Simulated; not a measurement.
## How many bands does the GW gap of SnH5CBr3N2 (CH(NH2)2SnBr3) need?

How do accuracy and time trade against each other in G0W0 on SnH5CBr3N2 (CH(NH2)2SnBr3)?

Method: G0W0 on PBE, plane waves, PAW.

The structure was built from a prototype and need not be the compound's stable phase.

**1. The structure**

The cell holds 12 atoms: 1 C, 5 H, 2 N, 1 Sn and 3 Br. Cell: a = 5.985 Å, b = 5.977 Å, c = 5.986 Å, α = 90.4°, β = 80.6°, γ = 89.7°.

The structure was relaxed with PBE-D3(BJ). The runs that relaxed it are not among those shown. The default PAW set here is soft_2. Its files were made with PBE.

**2. 222 empty bands, screening to 60 eV**

Now the one-shot GW correction: screening in the RPA, then the self-energy of the levels asked for.

The input, input.yaml:

```yaml
crystal:
  lattice:
    - [5.9650402997, 0.0139485565, 0.4905424432]
    - [0.0139485565, 5.9770895952, -0.0193469738]
    - [0.4905424432, -0.0193469738, 5.9655557176]
  atoms:
    - { symbol: C, position: [-0.0224595485, 0.9395827893, 0.0243059134] }
    - { symbol: H, position: [-0.0794076576, 0.7749073919, 0.086559174] }
    - { symbol: "N", position: [0.8798313547, 0.0279401068, 0.8647150535] }
    - { symbol: "N", position: [0.138742556, 0.0349695132, 0.1145529407] }
    - { symbol: H, position: [0.7573282442, 0.9427134544, -0.1998994836] }
    - { symbol: H, position: [0.2094024073, 0.9552630306, 0.2365187075] }
    - { symbol: H, position: [0.9273978723, 0.1788159711, 0.7913101401] }
    - { symbol: H, position: [0.207232286, 0.1868091371, 1.0627159899] }
    - { symbol: Sn, position: [0.4927506775, 0.4988571491, 0.5053532406] }
    - { symbol: Br, position: [0.4646301024, 0.5073658856, -0.0255486707] }
    - { symbol: Br, position: [0.4985847295, -0.03278435, 0.498851885] }
    - { symbol: Br, position: [0.0248636346, 0.5004252111, 0.5377023858] }
kpoints:
  mp_grid: { grid: [4, 4, 4] }
hamiltonian:
  xc: pbe
scf:
  occupations: { method: fixed }
gw:
  n_empty_bands: 222
  ecut_chi: 60
  qp_bands: [v4, c4]
  qp_kpoints: band_edges
  screening: { model: contour_deformation }
```

Run with:

```sh
> dft run input.yaml --threads 3 --pin off --max-ram 92160MiB --backend cuda --events-out ev --progress --plain --runs-dir out --devices 1 --max-vram 13GiB  # rebuilt from the run's record
```

Numbers of over 12 decimals in the logs are rounded to 6 here.

What it wrote:

```text
GPUs: using 1 of 1 available (devices: 1).
Engine: dft, x86_64-unknown-linux-gnu
Pseudopotentials: kind: paw
Pseudopotential: C, paw, valence charge 4, recommended cutoff 420 eV (normal), C.paw
Pseudopotential: H, paw, valence charge 1, recommended cutoff 420 eV (normal), H.paw
Pseudopotential: N, paw, valence charge 5, recommended cutoff 420 eV (normal), N.paw
Pseudopotential: Sn, paw, valence charge 14, recommended cutoff 420 eV (normal), Sn.paw
Pseudopotential: Br, paw, valence charge 7, recommended cutoff 420 eV (normal), Br.paw
Functional definition: PBE
  parameter kappa = 0.804
  parameter beta = 0.066725
  exchange = pbe_x(kappa = kappa, mu = beta*pi^2/3)
  correlation = pbe_c(beta = beta)
device memory: the entry about to start is reckoned to put 2.9 GiB on a device that reports 42.9 GiB free (of which the cap on the GPU budget leaves the run 13.0 GiB)
GPU FFT provider: cuFFT
GPU libraries: cuBLAS 13.8.2, cuFFT 12.4.0, cuSOLVER 12.3.4
Crystal: 12 atoms, lattice volume = 211.251 Å³
Basis set: ecut = 420 eV, 4089 PW (Γ)
Bands: 39, of which v1, the nominal top of the filled ones, is band 27 counted from 1 (26 counted from 0)
Symmetry: 1 space group operations
Space group: P1 (ITA 1), of the structure as read, at distance tolerance 6.0e-5 Å
k-points: 36 of 64 (time reversal used)
Non-local potential: C, projectors of the file, l = 0: 2, l = 1: 2, l = 2: 1
Non-local potential: H, projectors of the file, l = 0: 2, l = 1: 1
Non-local potential: N, projectors of the file, l = 0: 2, l = 1: 2, l = 2: 1
Non-local potential: Sn, projectors of the file, l = 0: 2, l = 1: 2, l = 2: 2, l = 3: 2
Non-local potential: Br, projectors of the file, l = 0: 2, l = 1: 2, l = 2: 2
PAW form: soft (Blöchl's): semilocal exchange-correlation on the pseudo side does not see the compensation charge
PAW one-centre angular grid: C, 110 points (default); XC on 64 Gauss nodes
PAW one-centre angular grid: H, 110 points (default); XC on 64 Gauss nodes
PAW one-centre angular grid: N, 110 points (default); XC on 64 Gauss nodes
PAW one-centre angular grid: Sn, 590 points (default); XC on 64 Gauss nodes
PAW one-centre angular grid: Br, 110 points (default); XC on 64 Gauss nodes
Initial density: superposition of atomic densities (neutral atoms: chi_scale 0, normalization atom), corrected by the library's trained network
Initial wavefunctions: pseudopotential atomic-orbital guess
GPU buffer pool allocated for 81000 grid points (all kernels)
GPU transforms: local potential and band sums: pruned to the plane-wave sphere, on 45×40×45
Functional: x = pbe(κ = 0.804, μ = 0.219515), c = pbe(β = 0.066725)
SCF iter   1: F=—  HF=-15477.667119 eV  |F-HF|=—  |Δ(HF+E_count)|=         —  Δρ=3.08e-3  dr2=3.24e-2  ethr=1.77e-3  ⟨swp⟩=5.0  Hψ=5387  notcnv=0  defer=353
preconditioner: auto → Resta (q_TF=auto, 2.173 Å⁻¹)  ε∞=2.9  [insulator: Δε(μ)=1.433 eV  Ē_g=11.844 eV  n_scr=32 (ndim 8)  ℏωp=16.2 eV  f_vac=0.075  ε∞_Penn≈2.9]
SCF iter   2: F=—  HF=-15477.659297 eV  |F-HF|=—  |Δ(HF+E_count)|=   7.82e-3  Δρ=1.42e-3  dr2=7.31e-3  ethr=6.01e-5  ⟨swp⟩=2.1  Hψ=2282  notcnv=0  defer=360
SCF iter   3: F=—  HF=-15477.657091 eV  |F-HF|=—  |Δ(HF+E_count)|=   2.21e-3  Δρ=4.22e-4  dr2=8.50e-4  ethr=1.35e-5  ⟨swp⟩=2.1  Hψ=1830  notcnv=0  defer=360
SCF iter   4: F=—  HF=-15477.656990 eV  |F-HF|=—  |Δ(HF+E_count)|=   1.01e-4  Δρ=2.29e-4  dr2=1.14e-4  ethr=1.57e-6  ⟨swp⟩=2.0  Hψ=2009  notcnv=0  defer=360
SCF iter   5: F=—  HF=-15477.656998 eV  |F-HF|=—  |Δ(HF+E_count)|=   7.59e-6  Δρ=1.04e-4  dr2=2.42e-5  ethr=2.11e-7  ⟨swp⟩=2.0  Hψ=1819  notcnv=0  defer=322
SCF iter   6: F=—  HF=-15477.657000 eV  |F-HF|=—  |Δ(HF+E_count)|=   2.46e-6  Δρ=2.87e-5  dr2=1.95e-6  ethr=4.49e-8  ⟨swp⟩=2.0  Hψ=1862  notcnv=0  defer=271
SCF iter   7: F=—  HF=-15477.657002 eV  |F-HF|=—  |Δ(HF+E_count)|=   1.48e-6  Δρ=1.43e-5  dr2=4.53e-7  ethr=3.62e-9  ⟨swp⟩=2.0  Hψ=1922  notcnv=0  defer=271
SCF iter   8: F=-15477.657002 eV  HF=-15477.657002 eV  |F-HF|=4.43e-8  |Δ(HF+E_count)|=   1.55e-7  Δρ=4.29e-6  dr2=4.27e-8  ethr=1.85e-10  ⟨swp⟩=11.7  Hψ=8618  notcnv=0
SCF 1 converged in 8 iterations: F = -15477.657002 eV  dr2 = 4.27e-8
  greatest PAW one-centre occupation: 0.992 electrons in one spin orbital (limit 2), on the Sn atom at site 8 (counted from 0), in its partial waves of l = 2
device memory: the entry about to start is reckoned to put 3.7 GiB (of the 3.9 GiB reckoned in all, the device holds 0.2 GiB already) on a device that reports 45.7 GiB free (of which the cap on the GPU budget leaves the run 12.9 GiB)
NSCF: frozen V_eff on 36 k-points
the band table was solved once the SCF had ended and its energy, with any forces and stress, was formed, with the checks that follow a solve (6161 applications of the Hamiltonian). They found nothing against the state; the energy, forces and stress were not computed again (output.eigenvalues in the input reference)
device memory: the entry about to start is reckoned to put 5.4 GiB on a device that reports 43.4 GiB free (of which the cap on the GPU budget leaves the run 13.0 GiB)
NSCF: frozen V_eff on 36 k-points
G₀W₀ screening: q 1/36
[... further progress lines ...]
SCF converged after 8 iterations
Free energy (F): -15477.657002 eV
Harris-Foulkes:  -15477.657002 eV  (|F-HF|=4.43e-8)
Internal energy: -15477.657002 eV  (E = F + TS)
E sigma→0 (E₀):  -15477.657002 eV
Fermi energy:    2.841158 eV
--- Per-component energies (eV) ---
  E_band       = -393.469966
  E_kinetic    = 1006.961707
  E_local      = -3212.143039  (includes V_loc(G=0)·N_el)
  E_nonlocal   = 305.937383
  E_hartree    = 1305.855888
  E_xc         = -1386.237685
  E_vxc        = -672.192983  (∫ρ·V_xc dr)
  E_paw        = -11230.635711  (= ΣΔE_a)
  E_vpaw       = -433.741579  (= ΣTr[D̂ρ^β])
  E_aug_tail   = -0.006171  (compensation charges beyond the density's cutoff)
  E_ewald      = -2267.389374
  E_smearing   = -0.000000  (= −TS)
  E_closure    = 0.000000  (closes the sum)
  Σ components = -15477.657002   (vs F -15477.657002, Δ=0.00e0)
--- Band table (eV; the first three rows and the last of 36) ---
  k-point 0: bands = [... 23 lower, 0.7606, 0.8052, 0.8330, 1.2104, 5.6842, 6.6362, 7.5596, 8.1428, ... 8 higher]
  k-point 1: bands = [... 23 lower, 0.6953, 0.7825, 0.8817, 1.1957, 5.7128, 6.3835, 7.1089, 7.7228, ... 8 higher]
  k-point 2: bands = [... 23 lower, 0.6872, 0.7693, 0.9155, 1.5100, 5.0837, 5.7311, 7.4475, 7.7520, ... 8 higher]
  k-point 35: bands = [... 23 lower, 1.0324, 1.1544, 1.2146, 2.8412, 4.2530, 4.4542, 4.6460, 5.7055, ... 8 higher]
--- G₀W₀: contour deformation, 6 samples at zero and on the imaginary axis and 3 off it, 64 q-points, 222 empty bands' worth ---
  eigenvalues of the whole cell's RPA ε∞ on this k-mesh (on a slab, of 1 + 4πα/V) = 4.5608, 5.8015, 6.0903; static W/v taken at q = 0 is 0.183209
  gw.qp_kpoints: band_edges: 23 of 36 stored k-points solved, in 2 passes; an edge of the gap read off the rows below is read off those points alone
    valence top: of the k-points left out ik 15 came nearest to being solved in a further pass, in band 27 (counted from 1, as in the quasiparticle table): it holds the edge there only if its correction is more favourable than any solved in that band by at least 1.243 eV; those differ by 0.448 eV
    conduction bottom: of the k-points left out ik 15 came nearest to being solved in a further pass, in band 28 (counted from 1, as in the quasiparticle table): it holds the edge there only if its correction is more favourable than any solved in that band by at least 1.407 eV; those differ by 1.265 eV
  `?` marks the rows in doubt; gw_qp.tsv's column doubts and the gw_qp event give each row's grounds
    ik  band        ε_KS         Σx   Σc(E_QP)       V_xc       Z   E_QP_lin       E_QP  E_QP is
     0    24      0.7606   -19.2310     3.0275   -15.3869  0.7342    -0.0813    -0.0561  root
     0    25      0.8052   -19.1769     3.1083   -15.2102  0.7323    -0.0823    -0.0532  root
     0    26      0.8330   -19.1861     3.0826   -15.2487  0.7337    -0.0499    -0.0217  root
     0    27      1.2104   -19.3306     2.8810   -15.6822  0.7372     0.4216     0.4429  root
     0    28      5.6842    -8.6782    -3.7570   -14.1912  0.7758     7.5303     7.4402  root
     0    29      6.6362    -4.9388    -3.4916    -8.9746  0.8025     7.1877     7.1803  root
     0    30      7.5596    -7.7978    -4.0176   -12.4252  0.7361     8.1968     8.1694  root
     0    31      8.1428    -9.5677    -4.4523   -14.7326  0.6768     8.8637     8.8553  root
     2    24      0.6872   -19.0595     3.0919   -15.1045  0.7330    -0.2053    -0.1759  root
     2    25      0.7693   -19.0989     3.0687   -15.1902  0.7318    -0.0986    -0.0707  root
     2    26      0.9155   -19.4464     3.0848   -15.5353  0.7368     0.0640     0.0891  root
     2    27      1.5100   -18.4410     1.9088   -16.0301  0.7494     1.0005     1.0079  root
     2    28      5.0837    -8.6948    -3.2722   -12.5577  0.7674     5.6842     5.6743  root
     2    29      5.7311    -8.9696    -3.7933   -14.5724  0.7738     7.6383     7.5406  root
     2    30      7.4475    -7.5305    -3.8975   -12.0595  0.7453     8.1010     8.0789  root
     2    31      7.7520    -8.1844    -4.0569   -12.9218  0.7306     8.4598     8.4326  root
     5    24      0.6915   -19.0803     3.0317   -15.2192  0.7332    -0.1647    -0.1380  root
     5    25      0.8402   -19.4347     3.0900   -15.5248  0.7364    -0.0045     0.0203  root
     5    26      0.9554   -19.2644     3.0447   -15.3745  0.7359     0.0833     0.1101  root
     5    27      1.7463   -18.0588     1.6840   -15.9114  0.7534     1.2770     1.2829  root
     5    28      4.8856    -8.5193    -3.2109   -12.2944  0.7707     5.4582     5.4498  root
     5    29      5.7597    -9.0835    -3.8058   -14.7210  0.7728     7.6923     7.5913  root ?
     5    30      6.2612    -9.0948    -3.6025   -13.3367  0.7460     6.9191     6.9006  root
     5    31      7.3076    -7.7658    -3.8516   -12.2447  0.7468     7.9541     7.9349  root
     7    24      0.7079   -18.8985     3.1260   -14.8804  0.7319    -0.2162    -0.1842  root
[...]
7    29      5.8362    -9.2152    -3.8631   -14.9572  0.7712     7.8239     7.7150  root ?
[...]
8    29      5.8043    -9.1453    -3.8232   -14.7830  0.7712     7.7189     7.6187  root ?
[...]
9    30      5.7951    -9.2118    -3.8273   -14.9018  0.7717     7.7635     7.6579  root ?
[...]
33    30      5.7772    -9.1729    -3.8173   -14.8411  0.7720     7.7319     7.6281  root ?
[...]
35    24      1.0324   -19.5562     2.9808   -15.7643  0.7400     0.1983     0.2214  root
    35    25      1.1544   -19.5262     3.0093   -15.6879  0.7387     0.3009     0.3254  root
    35    26      1.2146   -19.3613     2.9318   -15.6240  0.7383     0.3860     0.4091  root
    35    27      2.8412   -16.6060     0.8393   -15.4474  0.7681     2.5200     2.5219  root
    35    28      4.2530    -7.7482    -3.1181   -11.3574  0.7787     4.7497     4.7441  root
    35    29      4.4542    -8.2508    -3.1109   -11.8815  0.7776     4.9804     4.9740  root
    35    30      4.6460    -8.9516    -3.1053   -12.6311  0.7780     5.2283     5.2202  root
    35    31      5.7055    -8.9651    -3.8000   -14.5817  0.7734     7.6205     7.5222  root
```

It took 64 s on 1 × NVIDIA H100 80GB HBM3 (shared by 6 runs) with 3 threads of AMD EPYC 7R13 (Zen 3), shared host; peak memory 2.1 GiB.

The column dr2 measures how far the density is from self-consistency, as an energy; F and HF (Harris–Foulkes) agree once it is small.

This step gave:

```
bands summed                                 : 249
RPA ε∞ on this mesh (eigenvalues)            : 4.561, 5.801, 6.090
plane waves in the screening matrix          : 223
q-points in the mesh                         : 64
G0W0 gap on the mesh                         : 2.222 eV
k of the valence top                         : -0.5, -0.5, -0.5
k of the conduction bottom                   : -0.5, -0.5, -0.5
starting gap on the mesh                     : 1.412 eV
Z at the valence top                         : 0.7681
Z at the conduction bottom                   : 0.7787
least direct G0W0 gap on the computed points : 2.222 eV
```

The gap on the mesh goes from 1.41 eV to 2.22 eV, a correction of +0.81 eV. Between the two edge states, bare exchange in place of the xc potential would open the gap by 4.77 eV, and correlation takes back 3.96 eV.

**3. 881 empty bands, screening to 150 eV**

Another rung: the empty bands reach about as high as the screening cutoff, so the two stay in balance.

input.yaml: that of step 2 with these lines changed.

```diff
@@ -25,4 +25,4 @@
 gw:
-  n_empty_bands: 222
-  ecut_chi: 60
+  n_empty_bands: 881
+  ecut_chi: 150.0
   qp_bands: [v4, c4]
```

What it wrote:

```text
GPUs: using 1 of 1 available (devices: 1).
[...]
GPU FFT provider: cuFFT
GPU libraries: cuBLAS 13.8.2, cuFFT 12.4.0, cuSOLVER 12.3.4
Crystal: 12 atoms, lattice volume = 211.251 Å³
Basis set: ecut = 420 eV, 4089 PW (Γ)
Bands: 39, of which v1, the nominal top of the filled ones, is band 27 counted from 1 (26 counted from 0)
Symmetry: 1 space group operations
[...]
k-points: 36 of 64 (time reversal used)
[...]
GPU buffer pool allocated for 81000 grid points (all kernels)
[...]
SCF iter   1: F=—  HF=-15477.667119 eV  |F-HF|=—  |Δ(HF+E_count)|=         —  Δρ=3.08e-3  dr2=3.24e-2  ethr=1.77e-3  ⟨swp⟩=5.0  Hψ=5387  notcnv=0  defer=353
[...]
SCF iter   8: F=-15477.657002 eV  HF=-15477.657002 eV  |F-HF|=4.43e-8  |Δ(HF+E_count)|=   1.55e-7  Δρ=4.29e-6  dr2=4.27e-8  ethr=1.85e-10  ⟨swp⟩=11.7  Hψ=8618  notcnv=0
SCF 1 converged in 8 iterations: F = -15477.657002 eV  dr2 = 4.27e-8
[...]
NSCF: frozen V_eff on 36 k-points
[...]
G₀W₀ screening: q 1/36
[... further progress lines ...]
SCF converged after 8 iterations
Free energy (F): -15477.657002 eV
[...]
Internal energy: -15477.657002 eV  (E = F + TS)
E sigma→0 (E₀):  -15477.657002 eV
Fermi energy:    2.841158 eV
[...]
--- Band table (eV; the first three rows and the last of 36) ---
  k-point 0: bands = [... 23 lower, 0.7606, 0.8052, 0.8330, 1.2104, 5.6842, 6.6362, 7.5596, 8.1428, ... 8 higher]
  k-point 1: bands = [... 23 lower, 0.6953, 0.7825, 0.8817, 1.1957, 5.7128, 6.3835, 7.1089, 7.7228, ... 8 higher]
  k-point 2: bands = [... 23 lower, 0.6872, 0.7693, 0.9155, 1.5100, 5.0837, 5.7311, 7.4475, 7.7520, ... 8 higher]
  k-point 35: bands = [... 23 lower, 1.0324, 1.1544, 1.2146, 2.8412, 4.2530, 4.4542, 4.6460, 5.7055, ... 8 higher]
[...]
0    24      0.7606   -19.2310     2.6592   -15.3869  0.7293    -0.4880    -0.4243  root
     0    25      0.8052   -19.1769     2.7494   -15.2102  0.7276    -0.4830    -0.4122  root
     0    26      0.8330   -19.1861     2.7213   -15.2487  0.7289    -0.4520    -0.3830  root
     0    27      1.2104   -19.3306     2.4943   -15.6822  0.7321    -0.0020     0.0562  root
     0    28      5.6842    -8.6782    -4.2250   -14.1912  0.7672     7.0349     6.9722  root
     0    29      6.6362    -4.9388    -3.6500    -8.9746  0.8002     7.0253     7.0219  root
     0    30      7.5596    -7.7978    -4.3215   -12.4252  0.7244     7.8719     7.8655  root
     0    31      8.1428    -9.5677    -4.8539   -14.7326  0.6750     8.4607     8.4537  root
[...]
35    28      4.2530    -7.7482    -3.3925   -11.3574  0.7770     4.4707     4.4697  root
    35    29      4.4542    -8.2508    -3.4060   -11.8815  0.7756     4.6800     4.6789  root
    35    30      4.6460    -8.9516    -3.4429   -12.6311  0.7754     4.8838     4.8826  root
    35    31      5.7055    -8.9651    -4.2916   -14.5817  0.7646     7.1023     7.0305  root
```

The job ended after 6.7 min (1 × NVIDIA H100 80GB HBM3 (shared by 6 runs) with 3 threads; peak memory 9 GiB).

Numbers from this step:

* bands summed: 908
* RPA ε∞ on this mesh (eigenvalues): 4.542, 5.764, 6.053
* plane waves in the screening matrix: 873
* q-points in the mesh: 64
* G0W0 gap on the mesh: 2.413 eV
* k of the valence top: -0.5, -0.5, -0.5
* k of the conduction bottom: -0.5, -0.5, -0.5
* starting gap on the mesh: 1.412 eV
* Z at the valence top: 0.7634
* Z at the conduction bottom: 0.7770
* least direct G0W0 gap on the computed points: 2.413 eV

Against the run with 4×4×4 mesh, 222 empty bands, screening to 60 eV, the gap moves by +0.19 eV.

**4. The runs together**

Times are wall times on 1 × NVIDIA H100 80GB HBM3 (shared by 6 runs) with 3 threads of AMD EPYC 7R13 (Zen 3), shared host, good to a factor of about two.

| mesh | files | frequency | bands summed | cutoff (eV) | start (eV) | G0W0 (eV) | time | host memory (GiB) |
| --- | --- | --- | --- | --- | --- | --- | --- | --- |
| 4×4×4 | default PAW | contour deformation | 249 | 60 | 1.412 | 2.222 | 64 s | 2.1 |
| 4×4×4 | default PAW | contour deformation | 908 | 150 | 1.412 | 2.413 | 6.7 min | 9.0 |

The parts of the quasiparticle energy at the two band edges (eV; QP = start + Σx + Σc − Vxc):

```csv
run,edge,start,Σx,Σc,Vxc,Z,QP
249 bands,valence top,2.84,-16.61,0.84,-15.45,0.77,2.52
249 bands,conduction bottom,4.25,-7.75,-3.12,-11.36,0.78,4.74
908 bands,valence top,2.84,-16.61,0.37,-15.45,0.76,2.06
908 bands,conduction bottom,4.25,-7.75,-3.39,-11.36,0.78,4.47
```

**5. Outcome**

| Property | Result |
| --- | --- |
| 249 bands, 60 eV | 2.222 eV |
| 908 bands, 150 eV | 2.413 eV |
| estimated limit in bands and cutoff | 2.49 eV |
| mesh and start | 4×4×4, PBE |

What this shows: A line in one over the bands through the two rungs gives 2.49 eV, +0.07 eV from the top rung; with two points alone it is an unchecked estimate. The rungs stand 0.26 eV (249 bands) and 0.07 eV (908 bands) from it. From 249 to 908 bands the gap moves by +0.19 eV while the time grows 6.2-fold. Σc changes by −0.47 eV at the valence top and −0.27 eV at the conduction bottom, so the levels themselves move more than the gap between them. The many-body steps are scalar-relativistic: spin-orbit coupling is not in them.

[Paths, hosts, dates, memory and timing lines, banners, echoed tables and standing remarks are left out of the program output.]

[Logs are printed without paths, hosts, clocks, repeated set-up lines and the standing remarks that a program may print on its own settings, such as how far it seeks lower states.]

[Runs of the session that timed out or met a known fault of the program may be left out.]

[Cells called generated may have been cut or substituted from an entry of the Crystallography Open Database or the Materials Project.]

[Hosts, paths, dates, database ids (printed as entryN), source tags and the programs' standing remarks are cut or masked in the printed files.]
